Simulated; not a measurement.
# Co(0001) film, 3 layers, cover H: surface scattering, part 2 of 2

Aim: how much of the in-plane current does the surface defect in Co(0001) film, 3 layers, cover H reflect?

unnamed code; plane-wave DFT, PBE, PAW files, collinear spin; relaxation of the atoms about the surface defect; PAW set soft_1 (the session's first sound run).

So far. Step 2 (Relaxing about the defect): The largest force component on a free atom ends at 0.014 eV/Å, under the tolerance of 0.03, after 4 steps.

### 3. Transmission along the film

The film far from the defect is the lead. The first vector holds vacuum and takes one k-point. Energies from -0.05 to 0.05 eV in steps of 0.05 eV are too few for the program's thermal sum, so it prints no conductance; for a metal the transmission near the Fermi level serves, at a fraction of the cost.

This step: plane-wave DFT, PBE, PAW files, collinear spin; ballistic transport by layer matching (Landauer), zero bias; PAW set soft_1.

input.yaml reads:

```yaml
crystal:
  lattice:
    - [17.13395, 0.0, 0.0]
    - [0.0, 2.5054, 0.0]
    - [0.0, 0.0, 39.0553208395]
  atoms:
    - { symbol: Co, position: [0.2626364615, 0.0, 0.0], spin: 2.0 }
    - { symbol: Co, position: [0.2626364615, 0.5, 0.0555555556], spin: 2.0 }
    - { symbol: Co, position: [0.3819697151, 0.0, 0.037037037], spin: 2.0 }
    - { symbol: Co, position: [0.3819697151, 0.5, 0.0925925926], spin: 2.0 }
    - { symbol: Co, position: [0.5013029687, 0.0, 0.0], spin: 2.0 }
    - { symbol: Co, position: [0.5013029687, 0.5, 0.0555555556], spin: 2.0 }
    - { symbol: Co, position: [0.2626364615, 0.0, 0.1111111111], spin: 2.0 }
    - { symbol: Co, position: [0.2626364615, 0.5, 0.1666666667], spin: 2.0 }
    - { symbol: Co, position: [0.3819697151, 0.0, 0.1481481481], spin: 2.0 }
    - { symbol: Co, position: [0.3819697151, 0.5, 0.2037037037], spin: 2.0 }
    - { symbol: Co, position: [0.5013029687, 0.0, 0.1111111111], spin: 2.0 }
    - { symbol: Co, position: [0.5013029687, 0.5, 0.1666666667], spin: 2.0 }
    - { symbol: Co, position: [0.2626364615, 0.0, 0.2222222222], spin: 2.0 }
    - { symbol: Co, position: [0.2626364615, 0.5, 0.2777777778], spin: 2.0 }
    - { symbol: Co, position: [0.3819697151, 0.0, 0.2592592593], spin: 2.0 }
    - { symbol: Co, position: [0.3819697151, 0.5, 0.3148148148], spin: 2.0 }
    - { symbol: Co, position: [0.5013029687, 0.0, 0.2222222222], spin: 2.0 }
    - { symbol: Co, position: [0.5013029687, 0.5, 0.2777777778], spin: 2.0 }
    - { symbol: Co, position: [0.2626364615, 0.0, 0.3333333333], spin: 2.0 }
    - { symbol: Co, position: [0.2626364615, 0.5, 0.3888888889], spin: 2.0 }
    - { symbol: Co, position: [0.378674211, 0.0, 0.369723285], spin: 2.0 }
    - { symbol: Co, position: [0.3775611063, 0.5, 0.4256667378], spin: 2.0 }
    - { symbol: Co, position: [0.5013029687, 0.0, 0.3333333333], spin: 2.0 }
    - { symbol: Co, position: [0.4935851473, 0.5, 0.3878282668], spin: 2.0 }
    - { symbol: Co, position: [0.2626364615, 0.0, 0.4444444444], spin: 2.0 }
    - { symbol: Co, position: [0.2626364615, 0.5, 0.5], spin: 2.0 }
    - { symbol: Co, position: [0.377503248, 0.0, 0.4813334947], spin: 2.0 }
    - { symbol: Co, position: [0.3770298312, 0.5, 0.5370656134], spin: 2.0 }
    - { symbol: Co, position: [0.4968406873, 0.0, 0.4438842354], spin: 2.0 }
    - { symbol: Co, position: [0.4961500888, 0.5, 0.5001835297], spin: 2.0 }
    - { symbol: Co, position: [0.2626364615, 0.0, 0.5555555556], spin: 2.0 }
    - { symbol: Co, position: [0.2626364615, 0.5, 0.6111111111], spin: 2.0 }
    - { symbol: Co, position: [0.3776032016, 0.0, 0.5928597173], spin: 2.0 }
    - { symbol: Co, position: [0.3819697151, 0.5, 0.6481481481], spin: 2.0 }
    - { symbol: Co, position: [0.4935565373, 0.0, 0.5563435588], spin: 2.0 }
    - { symbol: Co, position: [0.4938804947, 0.5, 0.6113863595], spin: 2.0 }
    - { symbol: Co, position: [0.2626364615, 0.0, 0.6666666667], spin: 2.0 }
    - { symbol: Co, position: [0.2626364615, 0.5, 0.7222222222], spin: 2.0 }
    - { symbol: Co, position: [0.3819697151, 0.0, 0.7037037037], spin: 2.0 }
    - { symbol: Co, position: [0.3819697151, 0.5, 0.7592592593], spin: 2.0 }
    - { symbol: Co, position: [0.5013029687, 0.0, 0.6666666667], spin: 2.0 }
    - { symbol: Co, position: [0.5013029687, 0.5, 0.7222222222], spin: 2.0 }
    - { symbol: Co, position: [0.2626364615, 0.0, 0.7777777778], spin: 2.0 }
    - { symbol: Co, position: [0.2626364615, 0.5, 0.8333333333], spin: 2.0 }
    - { symbol: Co, position: [0.3819697151, 0.0, 0.8148148148], spin: 2.0 }
    - { symbol: Co, position: [0.3819697151, 0.5, 0.8703703704], spin: 2.0 }
    - { symbol: Co, position: [0.5013029687, 0.0, 0.7777777778], spin: 2.0 }
    - { symbol: Co, position: [0.5013029687, 0.5, 0.8333333333], spin: 2.0 }
    - { symbol: Co, position: [0.2626364615, 0.0, 0.8888888889], spin: 2.0 }
    - { symbol: Co, position: [0.2626364615, 0.5, 0.9444444444], spin: 2.0 }
    - { symbol: Co, position: [0.3819697151, 0.0, 0.9259259259], spin: 2.0 }
    - { symbol: Co, position: [0.3819697151, 0.5, 0.9814814815], spin: 2.0 }
    - { symbol: Co, position: [0.5013029687, 0.0, 0.8888888889], spin: 2.0 }
    - { symbol: Co, position: [0.5013029687, 0.5, 0.9444444444], spin: 2.0 }
    - { symbol: H, position: [0.5486272971, 0.5, 0.4251497212] }
    - { symbol: H, position: [0.5482323862, 0.0, 0.4814569733] }
    - { symbol: H, position: [0.5473356809, 0.5, 0.5387677389] }
magnetization:
  spin_polarized: true
kpoints:
  mp_grid: { grid: [1, 12, 1] }
hamiltonian:
  xc: pbe
  pseudopotentials: { kind: paw, paw: { folder: soft_1 } }
scf:
  occupations: { method: fermi_dirac, width: 0.1 }
output:
  transmission: { leads: [[0, 6]], kmesh: [1, 24], e_range: [-0.05, 0.05], de: 0.05 }
  write_potential: true
  write_density: true
  volumetric_format: npy
  elf: true
```

Run with:

```sh
dft run input.yaml --threads 8 --pin off --max-ram 15360MiB --backend cpu --events-out ev --progress --plain --runs-dir out
```

Numbers of over 12 decimals in the logs are rounded to 6 here.

Log:

```text
[...]
Crystal: 57 atoms, lattice volume = 1676.543 Å³
Basis set: ecut = 420 eV, 32759 PW (Γ)
Bands: 618, of which v1, the nominal top of the filled ones, is band 461 counted from 1 (460 counted from 0)
Symmetry: 2 space group operations
[...]
k-points: 7 of 12
[...]
Starting moments: Σ|m| = 108 μB on 54 of 57 sites
[...]
SCF iter   1: F=—  HF=-276812.109887 eV  |F-HF|=—  |Δ(HF+E_count)|=         —  Δρ=3.20e-2 (↑1.59e-2 ↓3.20e-2)  dr2=6.34e1  dr2_m=3.66e0  M=98.860 μB ∫|m|=102.485 μB  β_m=0.30  ethr=3.10e-3  ⟨swp⟩=8.1  Hψ=41342  notcnv=0  defer=744
[...]
SCF iter  16: F=-276835.682987 eV  HF=-276835.682987 eV  |F-HF|=2.57e-8  |Δ(HF+E_count)|=   3.91e-8  Δρ=5.32e-7 (↑5.32e-7 ↓5.03e-7)  dr2=3.36e-8  dr2_m=1.42e-9  M=91.689 μB ∫|m|=100.899 μB  ethr=3.27e-12  ⟨swp⟩=14.4  Hψ=44895  notcnv=0
SCF 1 converged in 16 iterations: F = -276835.682987 eV  dr2 = 3.36e-8
[...]
transmission: 144 of 1274 steps passed
transmission: 270 of 1274 steps passed
[...]
transmission: 1274 of 1274 steps passed
WARN: The input density's exchange-correlation potential varies sharply where the density is thin. Do not read a vacuum level from v_tot or v_xc, or from such a field of the output density. On a cell that repeats whose density bears no net charge and no dipole along the vacuum's axis use v_es (v_loc + v_h of the components); under efield.dipole_correction with no amplitude use v_es + v_field, which holds any external [...]
SCF converged after 16 iterations
Magnetization: 91.6888 μB (506.3444 up, 414.6556 down)
Absolute magnetization: 100.9904 μB (∫|ρ↑−ρ↓|, with the PAW one-centre terms)
[...]
Per-site moments (μB) at R_I (Å): [(1.810661, 1.033141), (1.811388, 1.033141), (1.779422, 1.033141), (1.779316, 1.033141), (1.812076, 1.033141), (1.812145, 1.033141), (1.811493, 1.033141), (1.811559, 1.033141), (1.779468, 1.033141), (1.778927, 1.033141), (1.811600, 1.033141), (1.810998, 1.033141), (1.811970, 1.033141), (1.808855, 1.033141), (1.776651, 1.033141), (1.782845, 1.024727), (1.810939, 1.033141), (1.811187,  [...]
Free energy (F): -276835.682987 eV
[...]
Internal energy: -276833.581694 eV  (E = F + TS)
E sigma→0 (E₀):  -276834.632340 eV
Entropy (-TS):   -2.101293 eV (-36.865 meV/atom)
Fermi energy:    3.473598 eV
[...]
--- Band table (eV; the first three rows and the last of 14) ---
  k-point 0 ↑: bands = [... 457 lower, 2.2038, 2.2239, 2.2267, 2.2282, 2.2386, 2.2398, 2.2494, 2.2609, ... 153 higher]
  k-point 1 ↑: bands = [... 457 lower, 2.1920, 2.2085, 2.2103, 2.2221, 2.2259, 2.2300, 2.2333, 2.2415, ... 153 higher]
  k-point 2 ↑: bands = [... 457 lower, 2.1799, 2.1831, 2.1860, 2.1875, 2.1913, 2.1944, 2.1965, 2.1968, ... 153 higher]
  k-point 6 ↓: bands = [... 457 lower, 4.4767, 4.5018, 4.5089, 4.5877, 4.6020, 4.6209, 4.6383, 4.6442, ... 153 higher]
--- Transmission ---
  basis      : 381 plane waves across, 49 finite elements along
  points     : 13, standing for a mesh of 1 x 24
  energies   : 3 from -0.050000 to 0.050000 eV about the Fermi level, 0.050000 eV apart; the leads are filled to 0.000000 eV, and channels, transmission and decay are at 0.000000 eV
  crystal 0  : Co6, at the sites [0, 6], period 4.3395 Å, over 28.21 Å; its Hamiltonian steps by up to 2.4 meV
    offset         : up to 0.0000 Å between an atom of the period and one for which it stands
    channels       : 2.041667e0 up, 3.541667e0 down
    conductance    : none, the energies end too early or step too widely for 300 K: set another output.transmission.e_range or a lower de, or, where they end at an eighth of basis.ecutwfc, a higher one
    slowest decay  : 0.1956 /Å at (0.0000, 0.4583)
  junction   : crystal 0 to crystal 0, -0.36 to 34.35 Å
    transmission   : 1.681163e0 up, 1.753001e0 down
[...]
```

The job ended after 31 min (8 threads of Intel Xeon at 2.70GHz, shared host; peak memory 10 GiB).

In the SCF lines HF is the Harris–Foulkes energy and dr2 the Hartree energy of the density residual, in eV; the loop may stop once dr2 is under the threshold and the program's other checks hold. Hψ counts applications of the Hamiltonian.

Numbers from this step:

```
free energy                  : -276835.6830 eV
energy at zero smearing      : -276834.6323 eV
Fermi energy                 : 3.474 eV
magnetization                : 91.69 μB
absolute magnetization       : 101.0 μB
cell area                    : 42.93 Å²
transmission, spin up        : 1.681
transmission, spin down      : 1.753
open channels, spin up       : 2.042
open channels, spin down     : 3.542
step of the lead's potential : 2.4 meV
```

Per spin. The transmission, zone mean by energy, zero at the Fermi level:

| energy (eV) | T up | T down |
| --- | --- | --- |
| -0.0500 | 1.69 | 1.90 |
| 0.0000 | 1.68 | 1.75 |
| 0.0500 | 1.70 | 1.49 |

Per spin. The open channels, zone mean by energy, zero at the Fermi level:

```csv
energy (eV),lead up,lead down
-0.0500,2.12,3.79
0.0000,2.04,3.54
0.0500,2.04,3.12
```

Spin density in the ca plane at fractional y = 0.500, with atoms of Co and H within 0.2 Å of it.

Ten even steps from '0' (0.0 e/Å³) to '9' (4.1 e/Å³), each cell a mean:
```
00000000000000000000000000000000000000000000
00000000000000000000000000000000000000000000
00000000000000000000000000000000000000000000
00000000000000000000000000000000000000000000
00000000000000000000000000000000000000000000
00000000000000000000000000000000000000000000
00000000000000000000000000000000000000000000
00000000000000000000000000000000000000000000
00000000000000000000000000000000000000000000
00000000000000000000000000000000000000000000
00000000000000000000000000000000000000000000
83000000000251000000000242000000000252000000
31000000000252000000000131000000000252000000
00000000000000000000000000000000000000000000
00039300000000038300000000037300000000048300
00012100000000013100000000013100000000012100
00000000000000000000000000000000000000000000
94000000000493000000000493000000000493000000
10000000000010000000000010000000000010000000
00000000000000000000000000000000000000000000
00000000000000000000000000000000000000000000
00000000000000000000000000000000000000000000
00000000000000000000000000000000000000000000
00000000000000000000000000000000000000000000
```
Columns run along c (16.0 Å, from fractional 0.28 to 0.69 of the cell), rows up along a (17.1 Å). Atoms in or near the plane, at fractional coordinates: Co at (0.28, 0.26), Co at (0.31, 0.38), Co at (0.28, 0.50), Co at (0.39, 0.26), Co at (0.43, 0.38), Co at (0.39, 0.49), Co at (0.50, 0.26), Co at (0.54, 0.38), Co at (0.50, 0.50), Co at (0.61, 0.26), Co at (0.65, 0.38), Co at (0.61, 0.49), H at (0.43, 0.55), H at (0.54, 0.55).

ELF in the ca plane at fractional y = 0.500, with atoms of Co and H within 0.2 Å of it. It is the smooth field of the valence electrons, not physical close to the nuclei.

Ten even steps from '0' (0.00) to '9' (0.99), each cell a mean:
```
00000000000000000000000000000000000000000000
00000000000000000000000000000000000000000000
00000000000000000000000000000000000000000000
00000000000000000000000000000000000000000000
00000000000000000000000000000000000000000000
00000000000000000000000000000000000000000000
00000000000000000000000000000000000000000000
00000000000000000000000000000000000000000000
00000000000000011100000000001100000000000000
00122222211001478631000001267742110000112222
11133333331111599952111111389973221111133333
64223323322453246532222454247533322453223323
43223322322453223222322353223222322454223322
22222222222222222222222222222222322222222222
32246422322232246422322232246422322232246422
32223212222332234312222332234322222332233212
22222222222222222222222222222222222222222222
64223222322464223222322564223222322564223222
32124333321232124333321222134333321232134333
01123222221000123222221000123222221000123222
00011111110000011111100000011111110000011111
00000000000000000000000000000000000000000000
00000000000000000000000000000000000000000000
00000000000000000000000000000000000000000000
```
Columns run along c (16.0 Å, from fractional 0.28 to 0.69 of the cell), rows up along a (17.1 Å). Atoms in or near the plane, at fractional coordinates: Co at (0.28, 0.26), Co at (0.31, 0.38), Co at (0.28, 0.50), Co at (0.39, 0.26), Co at (0.43, 0.38), Co at (0.39, 0.49), Co at (0.50, 0.26), Co at (0.54, 0.38), Co at (0.50, 0.50), Co at (0.61, 0.26), Co at (0.65, 0.38), Co at (0.61, 0.49), H at (0.43, 0.55), H at (0.54, 0.55).

Valence density in the ca plane at fractional y = 0.500, with atoms of Co and H within 0.2 Å of it. It is the smooth field of the valence electrons, not physical close to the nuclei.

Ten steps, logarithmic in the rise over the least value, from '0' (0 e/Å³) to '9' (30 e/Å³), each cell a mean:
```
00000000000000000000000000000000000000000000
00000000000000000000000000000000000000000000
00000000000000000000000000000000000000000000
00000000000000000000000000000000000000000000
00000000000000000000000000000000000000000000
00000000000000000000000000000000000000000000
00000000000000000000000000000000000000000000
00000000000000000000000000000000000000000000
00000000000000000000000000000000000000000000
00000000000000000000000000000000000000000000
00000001221000000001111232100001211122100001
11111126984111111136873222111126984222111126
11111125773111111136873111111126874111111126
33211111111233211111221232111111211232111111
98521111112798511111113798411111113798411111
76311111112466311111112576311111112576311111
11111113442111111113442111111113442111111113
11111137995111111137994211111137985211111137
01110114552111110114552111110114652111110114
00000000000000000000000000000000000000000000
00000000000000000000000000000000000000000000
00000000000000000000000000000000000000000000
00000000000000000000000000000000000000000000
00000000000000000000000000000000000000000000
```
Columns run along c (16.0 Å, from fractional 0.20 to 0.61 of the cell), rows up along a (17.1 Å). Atoms in or near the plane, at fractional coordinates: Co at (0.20, 0.38), Co at (0.28, 0.26), Co at (0.31, 0.38), Co at (0.28, 0.50), Co at (0.39, 0.26), Co at (0.43, 0.38), Co at (0.39, 0.49), Co at (0.50, 0.26), Co at (0.54, 0.38), Co at (0.50, 0.50), Co at (0.61, 0.26), Co at (0.61, 0.49), H at (0.43, 0.55), H at (0.54, 0.55).

Nearest the Fermi level spin up passes 1.68 of 2.04 channels of the lower lead and spin down 1.75 of 3.54.

### 4. Share that passes

This step: plane-wave DFT, PBE, PAW files, collinear spin; ballistic transport by layer matching (Landauer), zero bias; share of the film's channels that pass the defect (the area holds the vacuum); PAW set soft_1.

This step gave:

```yaml
t_over_the_leads_mean_channel_count: 0.6133
spin_asymmetry_gamma: 0.4673 (R down - R up) / (R down + R up)
```

Averaged over the energies near the Fermi level, 61.3 % of the channels pass.

### 5. Results

```
share of the film's channels that pass : 0.613
```

In words: 61 % of the film's channels pass the defect. The film is 3 layers thick, so the defect disturbs a good part of its section. It runs straight across the current without end, so the wavevector along it is kept. Only atoms near the defect are relaxed, while the rest of the face keeps bulk spacings, so part of the reflection may come from that relaxed patch. One magnetic start was tried, and the two spins conduct in parallel without mixing.

[Logs are printed without paths, hosts, clocks, repeated set-up lines and the standing remarks that a program may print on its own settings, such as how far it seeks lower states.]

[Hosts, paths, dates, database ids (printed as entryN), source tags and the programs' standing remarks are cut or masked in the printed files.]
